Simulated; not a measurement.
**MoSeO (2H monolayer (Janus)): G0W0 under other settings**

Aim: change settings of a G0W0 run on MoSeO (2H monolayer (Janus)) and see what moves.

Main program and level: unnamed code; G0W0 on LDA, plane waves, PAW; PAW set soft_1.

In doubt: GW ran without a cut-off Coulomb interaction for the vacuum (step 4), so the values of those runs are not to be relied on.

### 1. Starting point

The cell holds 3 atoms: 1 Mo, 1 O and 1 Se. Cell: a = 3.009 Å, b = 3.009 Å, c = 28.900 Å, α = 90.0°, β = 90.0°, γ = 120.0°. Vacuum lies along c.

The structure was relaxed with LDA. The runs that relaxed it are not among those shown. The Coulomb interaction is cut off across the vacuum.

### 2. The base run: 3×3×1 mesh, 204 empty bands, screening to 54 eV, PAW set soft_1 files

Now the one-shot GW correction: screening in the RPA, then the self-energy of the levels asked for. This step takes PAW set soft_1 files.

input.yaml reads:

```yaml
crystal:
  lattice:
    - [3.0092173086, 0.0, 0.0]
    - [-1.5046086543, 2.6060586348, 0.0]
    - [0.0, 0.0, 28.9]
  atoms:
    - { symbol: Mo, position: [0.3333333333, 0.6666666667, 0.5115069025] }
    - { symbol: O, position: [0.6666666667, 0.3333333333, 0.5492521945] }
    - { symbol: Se, position: [0.6666666667, 0.3333333333, 0.4507478055] }
  periodic: [true, true, false]
kpoints:
  mp_grid: { grid: [3, 3, 1] }
hamiltonian:
  xc: lda
  pseudopotentials: { kind: paw, paw: { folder: soft_1 }, xc_functional: pbe }
scf:
  occupations: { method: fixed }
gw:
  n_empty_bands: 204
  ecut_chi: 54.0
  qp_bands: [v2, c2]
  qp_kpoints: band_edges
  screening: { model: contour_deformation }
```

The run is started by

```console
dft run input.yaml --threads 4 --pin off --max-ram 17510MiB --backend cpu --events-out ev --progress --plain --runs-dir out
```

Numbers of over 12 decimals in the logs are rounded to 6 here.

The program printed:

```text
Engine: dft, aarch64-unknown-linux-gnu
Pseudopotentials: kind: paw
Pseudopotential: Mo, paw, valence charge 14, recommended cutoff 420 eV (normal), soft_1/Mo.paw
Pseudopotential: O, paw, valence charge 6, recommended cutoff 420 eV (normal), soft_1/O.paw
Pseudopotential: Se, paw, valence charge 16, recommended cutoff 420 eV (normal), soft_1/Se.paw
Functional definition: SPW92
  exchange = slater_x
  correlation = pw_c
Crystal: 3 atoms, lattice volume = 226.639 Å³
Basis set: ecut = 420 eV, 4309 PW (Γ)
Bands: 22, of which v1, the nominal top of the filled ones, is band 18 counted from 1 (17 counted from 0)
Symmetry: 6 space group operations
Space group: P3m1 (ITA 156), of the structure as read, at distance tolerance 6.1e-5 Å
k-points: 3 of 9 (time reversal used)
Non-local potential: Mo, projectors of the file, l = 0: 3, l = 1: 2, l = 2: 2, l = 3: 1
Non-local potential: O, projectors of the file, l = 0: 2, l = 1: 2, l = 2: 1
Non-local potential: Se, projectors of the file, l = 0: 2, l = 1: 2, l = 2: 3, l = 3: 1
PAW form: soft (Blöchl's): semilocal exchange-correlation on the pseudo side does not see the compensation charge
PAW frozen core: Mo, regenerated for the run's functional, and the local potential with it (the file was generated under x = pbe(κ = 0.804, μ = 0.219515), c = pbe(β = 0.066725))
PAW frozen core: O, regenerated for the run's functional, and the local potential with it (the file was generated under x = pbe(κ = 0.804, μ = 0.219515), c = pbe(β = 0.066725))
PAW frozen core: Se, regenerated for the run's functional, and the local potential with it (the file was generated under x = pbe(κ = 0.804, μ = 0.219515), c = pbe(β = 0.066725))
PAW one-centre angular grid: Mo, 590 points (default); XC on 64 Gauss nodes
PAW one-centre angular grid: O, 110 points (default); XC on 64 Gauss nodes
PAW one-centre angular grid: Se, 590 points (default); XC on 64 Gauss nodes
Initial density: superposition of atomic densities (neutral atoms: chi_scale 0, normalization atom)
Initial wavefunctions: pseudopotential atomic-orbital guess
Functional: x = slater, c = lda
SCF iter   1: F=—  HF=-10785.265280 eV  |F-HF|=—  |Δ(HF+E_count)|=         —  Δρ=6.45e-2  dr2=1.18e1  ethr=3.10e-3  ⟨swp⟩=7.3  Hψ=387  notcnv=0  defer=6
preconditioner: auto → Resta (q_TF=auto, 2.008 Å⁻¹)  ε∞=1.9  [insulator: Δε(μ)=2.110 eV  Ē_g=10.946 eV  n_scr=18 (ndim 8)  ℏωp=10.5 eV  f_vac=0.775  ε∞_Penn≈1.9  vacuum switching on, ρ_ref=8.7e-3 e/Å³]
SCF iter   2: F=—  HF=-10784.327588 eV  |F-HF|=—  |Δ(HF+E_count)|=   9.38e-1  Δρ=7.17e-2  dr2=1.57e1  ethr=3.10e-3  ⟨swp⟩=5.0  Hψ=228  notcnv=0  defer=4
SCF iter   3: F=—  HF=-10782.623013 eV  |F-HF|=—  |Δ(HF+E_count)|=    1.70e0  Δρ=1.53e-2  dr2=1.27e0  ethr=3.10e-3  ⟨swp⟩=5.0  Hψ=184  notcnv=0  defer=6
[...]
SCF iter  11: F=-10782.414396 eV  HF=-10782.414396 eV  |F-HF|=2.91e-11  |Δ(HF+E_count)|=   7.53e-9  Δρ=1.44e-6  dr2=5.99e-9  ethr=2.78e-10  ⟨swp⟩=12.0  Hψ=423  notcnv=0
SCF 1 converged in 11 iterations: F = -10782.414396 eV  dr2 = 5.99e-9
[...]
NSCF: frozen V_eff on 3 k-points
G₀W₀ screening: q 1/3
[... further progress lines ...]
NSCF: frozen V_eff on 1 k-points
SCF converged after 11 iterations
Free energy (F): -10782.414396 eV
Harris-Foulkes:  -10782.414396 eV  (|F-HF|=2.91e-11)
Internal energy: -10782.414396 eV  (E = F + TS)
E sigma→0 (E₀):  -10782.414396 eV
Fermi energy:    -5.483828 eV
--- Per-component energies (eV) ---
  E_band       = -1147.378388
  E_kinetic    = 703.027983
  E_local      = -90987.008089  (includes V_loc(G=0)·N_el)
  E_nonlocal   = -143.589071
  E_hartree    = 45040.823503
  E_xc         = -331.235495
  E_vxc        = -401.530532  (∫ρ·V_xc dr)
  E_paw        = -5296.154741  (= ΣΔE_a)
  E_vpaw       = -399.914655  (= ΣTr[D̂ρ^β])
  E_aug_tail   = 0.000448  (compensation charges beyond the density's cutoff)
  E_ewald      = 40228.933969
  E_core_change = 2.787097  (= ΣΔE_core)
  E_smearing   = -0.000000  (= −TS)
  E_closure    = 0.000000  (closes the sum)
  Σ components = -10782.414396   (vs F -10782.414396, Δ=0.00e0)
--- Band table (eV) ---
  k-point 0: bands = [... 14 lower, -9.5039, -7.2156, -7.2156, -5.4838, -3.3242, -3.3242, -2.4388, -2.4388]
  k-point 1: bands = [... 14 lower, -10.4094, -8.6932, -7.5073, -6.8794, -4.2718, -3.5452, -2.5351, -1.7150]
  k-point 2: bands = [... 14 lower, -10.4654, -9.7462, -8.6301, -6.6844, -4.5954, -3.1814, -2.1804, -1.7316]
--- G₀W₀: contour deformation, 7 samples at zero and on the imaginary axis and 1 off it, 9 q-points, 204 empty bands' worth ---
  eigenvalues of the whole cell's RPA ε∞ on this k-mesh (on a slab, of 1 + 4πα/V) = 1.1530, 3.9576, 3.9576; static W/v taken at q = 0 is 0.455213
  gw.qp_kpoints: band_edges: 3 of 3 stored k-points solved, in 1 pass; an edge of the gap read off the rows below is read off those points alone
    ik  band        ε_KS         Σx   Σc(E_QP)       V_xc       Z   E_QP_lin       E_QP  E_QP is
     0    17     -7.2156   -21.2709     1.7205   -20.0051  0.7085    -6.7675    -6.7610  root
     0    18     -5.4838   -21.5849     1.8866   -20.0724  0.7034    -5.1127    -5.1098  root
     0    19     -3.3242   -16.4439    -4.3830   -22.0171  0.7000    -2.0781    -2.1341  root
     0    20     -3.3242   -16.4439    -4.3830   -22.0171  0.7000    -2.0781    -2.1341  root
     1    17     -7.5073   -20.4035     2.0586   -18.6607  0.7141    -7.1948    -7.1915  root
     1    18     -6.8794   -21.2559     2.1615   -19.4242  0.7018    -6.5526    -6.5496  root
     1    19     -4.2718   -14.4803    -3.9902   -19.4393  0.7139    -3.2627    -3.3029  root
     1    20     -3.5452   -16.0947    -4.2720   -21.5029  0.6962    -2.3702    -2.4090  root
     2    17     -8.6301   -22.4413     3.6013   -19.0052  0.6880    -8.4657    -8.4649  root
     2    18     -6.6844   -20.1275     1.3128   -19.2409  0.7129    -6.2625    -6.2582  root
     2    19     -4.5954   -15.7134    -4.2684   -21.0655  0.6997    -3.4505    -3.5118  root
     2    20     -3.1814   -14.6871    -4.2202   -19.9155  0.7094    -2.1361    -2.1732  root
```

Run time: 14 s. Hardware: 4 threads of Arm Neoverse V1, shared host; peak memory 1.1 GiB; 50 s of CPU time.

Reading the cycles: dr2 is the Hartree energy of the density residual (eV), the measure of convergence; HF is the Harris–Foulkes estimate of the energy, which meets the free energy F at convergence.

Numbers from this step:

```
bands summed                                 : 222
plane waves in the screening matrix          : 197
q-points in the mesh                         : 9
G0W0 gap on the mesh                         : 1.598 eV
k of the valence top                         : 0, 0, 0
k of the conduction bottom                   : 0.3333, 0.3333, 0
starting gap on the mesh                     : 0.8884 eV
Z at the valence top                         : 0.7034
Z at the conduction bottom                   : 0.6997
least direct G0W0 gap on the computed points : 2.746 eV
```

The gap on the mesh goes from 0.89 eV to 1.60 eV, a correction of +0.71 eV. Between the two edge states, bare exchange in place of the xc potential would open the gap by 6.86 eV, and correlation takes back 6.15 eV.

### 3. Variant: taller cell

The cell differs from the one that the last finished run ended in (c 28.900 → 40.900 Å).

input.yaml, the sections that differ from step 2:

```yaml
crystal:
  lattice:
    - [3.0092173086, 0.0, 0.0]
    - [-1.5046086543, 2.6060586348, 0.0]
    - [0.0, 0.0, 40.9]
  atoms:
    - { symbol: Mo, position: [0.3333333333, 0.6666666667, 0.5081307942] }
    - { symbol: O, position: [0.6666666667, 0.3333333333, 0.5348016729] }
    - { symbol: Se, position: [0.6666666667, 0.3333333333, 0.4651983271] }
  periodic: [true, true, false]
gw:
  n_empty_bands: 289
  ecut_chi: 54.0
  qp_bands: [v2, c2]
  qp_kpoints: band_edges
  screening: { model: contour_deformation }
# kpoints, hamiltonian, scf: as in step 2
```

The program printed:

```text
[...]
Crystal: 3 atoms, lattice volume = 320.746 Å³
Basis set: ecut = 420 eV, 6065 PW (Γ)
Bands: 22, of which v1, the nominal top of the filled ones, is band 18 counted from 1 (17 counted from 0)
[... 1 set-up line left out ...]
[...]
k-points: 3 of 9 (time reversal used)
[...]
SCF iter   1: F=—  HF=-10785.266435 eV  |F-HF|=—  |Δ(HF+E_count)|=         —  Δρ=5.42e-2  dr2=1.17e1  ethr=3.10e-3  ⟨swp⟩=6.7  Hψ=369  notcnv=0  defer=6
[...]
SCF iter  13: F=-10782.414445 eV  HF=-10782.414445 eV  |F-HF|=6.65e-8  |Δ(HF+E_count)|=   8.88e-8  Δρ=2.82e-6  dr2=7.27e-8  ethr=2.78e-10  ⟨swp⟩=3.0  Hψ=236  notcnv=0
SCF 1 converged in 13 iterations: F = -10782.414445 eV  dr2 = 7.27e-8
[...]
NSCF: frozen V_eff on 3 k-points
G₀W₀ screening: q 1/3
[... further progress lines ...]
[...]
SCF converged after 13 iterations
Free energy (F): -10782.414445 eV
[...]
Internal energy: -10782.414445 eV  (E = F + TS)
E sigma→0 (E₀):  -10782.414445 eV
Fermi energy:    -5.483742 eV
[...]
--- Band table (eV) ---
  k-point 0: bands = [... 14 lower, -9.5038, -7.2156, -7.2156, -5.4837, -3.3242, -3.3242, -2.4387, -2.4387]
  k-point 1: bands = [... 14 lower, -10.4094, -8.6931, -7.5072, -6.8794, -4.2717, -3.5452, -2.5351, -1.7150]
  k-point 2: bands = [... 14 lower, -10.4654, -9.7462, -8.6300, -6.6844, -4.5954, -3.1814, -2.1804, -1.7316]
[...]
bands read: the sum over 307 bands ends inside a degenerate multiplet in 1 slot, whose members it reads at an even weight; the widest, k=0: bands 307 to 308 (counted from 1) at 1/2 each
[...]
0    17     -7.2156   -21.2710     1.7181   -20.0051  0.7086    -6.7698    -6.7634  root
     0    18     -5.4837   -21.5848     1.8843   -20.0721  0.7035    -5.1150    -5.1121  root
     0    19     -3.3242   -16.4439    -4.3847   -22.0170  0.7001    -2.0799    -2.1357  root
     0    20     -3.3242   -16.4439    -4.3847   -22.0170  0.7001    -2.0799    -2.1357  root
     1    17     -7.5072   -20.4035     2.0578   -18.6607  0.7141    -7.1954    -7.1921  root
     1    18     -6.8794   -21.2559     2.1591   -19.4242  0.7019    -6.5549    -6.5519  root
     1    19     -4.2717   -14.4803    -3.9930   -19.4394  0.7139    -3.2657    -3.3057  root
     1    20     -3.5452   -16.0948    -4.2746   -21.5029  0.6962    -2.3731    -2.4116  root
     2    17     -8.6300   -22.4412     3.5989   -19.0052  0.6881    -8.4679    -8.4671  root
     2    18     -6.6844   -20.1275     1.3104   -19.2409  0.7130    -6.2650    -6.2607  root
     2    19     -4.5954   -15.7134    -4.2723   -21.0655  0.6998    -3.4549    -3.5156  root
     2    20     -3.1814   -14.6871    -4.2220   -19.9156  0.7094    -2.1380    -2.1749  root
```

Run time: 34 s. Hardware: 4 threads; peak memory 1.9 GiB; 2.1 min of CPU time.

The G0W0 gap on the mesh is 1.597 eV.

Against the base:

| setting | base | variant |
| --- | --- | --- |
| empty bands | 204 | 289 |
| cell height (Å) | 28.9 | 40.9 |

| quantity | variant | base |
| --- | --- | --- |
| starting gap on the mesh | 0.888 | 0.888 |
| G0W0 gap on the mesh | 1.597 | 1.598 |
| least direct G0W0 gap on the computed points | 2.745 | 2.746 |
| Z at the valence top | 0.703 | 0.703 |
| Z at the conduction bottom | 0.700 | 0.700 |

### 4. Variant: repeated sheets, Coulomb interaction not cut

The cell differs from the one that the last finished run ended in (c 40.900 → 18.800 Å).

input.yaml, the sections that differ from step 3:

```yaml
crystal:
  lattice:
    - [3.0092173086, 0.0, 0.0]
    - [-1.5046086543, 2.6060586348, 0.0]
    - [0.0, 0.0, 18.8]
  atoms:
    - { symbol: Mo, position: [0.3333333333, 0.6666666667, 0.5176888023] }
    - { symbol: O, position: [0.6666666667, 0.3333333333, 0.5757121501] }
    - { symbol: Se, position: [0.6666666667, 0.3333333333, 0.4242878499] }
  periodic: [true, true, true]
gw:
  n_empty_bands: 132
  ecut_chi: 54.0
  qp_bands: [v2, c2]
  qp_kpoints: band_edges
  screening: { model: contour_deformation }
# kpoints, hamiltonian, scf: as in step 3
```

The program printed:

```text
[...]
Crystal: 3 atoms, lattice volume = 147.433 Å³
Basis set: ecut = 420 eV, 2763 PW (Γ)
Bands: 22, of which v1, the nominal top of the filled ones, is band 18 counted from 1 (17 counted from 0)
[... 1 set-up line left out ...]
[...]
k-points: 3 of 9 (time reversal used)
[...]
SCF iter   1: F=—  HF=-10785.263950 eV  |F-HF|=—  |Δ(HF+E_count)|=         —  Δρ=8.01e-2  dr2=1.15e1  ethr=3.10e-3  ⟨swp⟩=5.7  Hψ=286  notcnv=0  defer=6
[...]
SCF iter  11: F=-10782.423436 eV  HF=-10782.423436 eV  |F-HF|=4.77e-8  |Δ(HF+E_count)|=   8.28e-8  Δρ=3.95e-6  dr2=5.27e-8  ethr=2.78e-10  ⟨swp⟩=7.3  Hψ=306  notcnv=0
SCF 1 converged in 11 iterations: F = -10782.423436 eV  dr2 = 5.27e-8
[...]
G₀W₀ screening: q 1/3
[... further progress lines ...]
[...]
SCF converged after 11 iterations
Free energy (F): -10782.423436 eV
[...]
Internal energy: -10782.423436 eV  (E = F + TS)
E sigma→0 (E₀):  -10782.423436 eV
Fermi energy:    0.180000 eV
[...]
--- Band table (eV) ---
  k-point 0: bands = [... 14 lower, -3.8126, -1.5371, -1.5371, 0.1800, 2.3470, 2.3470, 3.2474, 3.2474]
  k-point 1: bands = [... 14 lower, -4.7468, -3.0055, -1.8250, -1.2122, 1.4166, 2.1335, 3.1400, 3.9633]
  k-point 2: bands = [... 14 lower, -4.7952, -4.0839, -2.9548, -1.0062, 1.0810, 2.5032, 3.4975, 3.9525]
[...]
0    17     -1.5371   -21.3726     1.8391   -20.0074  0.7099    -1.0699    -1.0632  root
     0    18      0.1800   -21.6447     1.9879   -20.0583  0.7048     0.5784     0.5815  root
     0    19      2.3470   -16.3999    -4.4147   -22.0190  0.7006     3.6043     3.5514  root
     0    20      2.3470   -16.3999    -4.4147   -22.0190  0.7006     3.6043     3.5514  root
     1    17     -1.8250   -20.5107     2.1712   -18.6650  0.7156    -1.5028    -1.4995  root
     1    18     -1.2122   -21.3027     2.2598   -19.4140  0.7033    -0.8448    -0.8411  root
     1    19      1.4166   -14.4139    -4.0530   -19.4842  0.7147     2.4766     2.4338  root
     1    20      2.1335   -16.0458    -4.3036   -21.5085  0.6997     3.3336     3.2927  root
     2    17     -2.9548   -22.5084     3.6900   -18.9735  0.6893    -2.8004    -2.7997  root
     2    18     -1.0062   -20.1993     1.4218   -19.2477  0.7142    -0.5410    -0.5360  root
     2    19      1.0810   -15.6689    -4.2946   -21.0622  0.7010     2.2394     2.1796  root
     2    20      2.5032   -14.5974    -4.2787   -19.9359  0.7105     3.6032     3.5630  root
```

Elapsed: 5.4 s, on 4 threads; peak memory 0.66 GiB.

Against the base:

| setting | base | variant |
| --- | --- | --- |
| empty bands | 204 | 132 |
| cell height (Å) | 28.9 | 18.8 |
| Coulomb cut-off | across the vacuum | none |

| quantity | variant | base |
| --- | --- | --- |
| starting gap on the mesh | 0.901 | 0.888 |
| G0W0 gap on the mesh | 1.598 | 1.598 |
| least direct G0W0 gap on the computed points | 2.716 | 2.746 |
| Z at the valence top | 0.705 | 0.703 |
| Z at the conduction bottom | 0.701 | 0.700 |

### 5. Results

```
base                                         : 1.60 eV, 14 s
taller cell                                  : 1.60 eV, 34 s
repeated sheets, Coulomb interaction not cut : 1.60 eV, 5.4 s
```

In words: Taller cell: the gap moves by −0.001 eV and the time by a factor of 2.5. The variant differs from the base in empty bands and cell height together, so the change can't be laid to one of them. Repeated sheets, Coulomb interaction not cut: the gap moves by +0.0001 eV and the time by a factor of 0.39; such settings are too crude to quote. The variant differs from the base in empty bands, cell height and Coulomb cut-off together, so the change can't be laid to one of them. All runs here use a coarse mesh and modest cutoffs; they test settings and are not final values. Mesh or cutoff lie under what a gap needs, so these runs test behaviour and cost; their gaps are not to be quoted. The mesh in the plane is coarse for a sheet; gap and any exciton binding can still move on denser ones. The many-body steps are scalar-relativistic: spin-orbit coupling is not in them.

[Paths, hosts, dates, memory and timing lines, banners, echoed tables and standing remarks are left out of the program output.]

[Logs are printed without paths, hosts, clocks, repeated set-up lines and the standing remarks that a program may print on its own settings, such as how far it seeks lower states.]

[Runs of the session that timed out or met a known fault of the program may be left out.]

[Cells called generated may have been cut or substituted from an entry of the Crystallography Open Database or the Materials Project.]

[Hosts, paths, dates, database ids (printed as entryN), source tags and the programs' standing remarks are cut or masked in the printed files.]
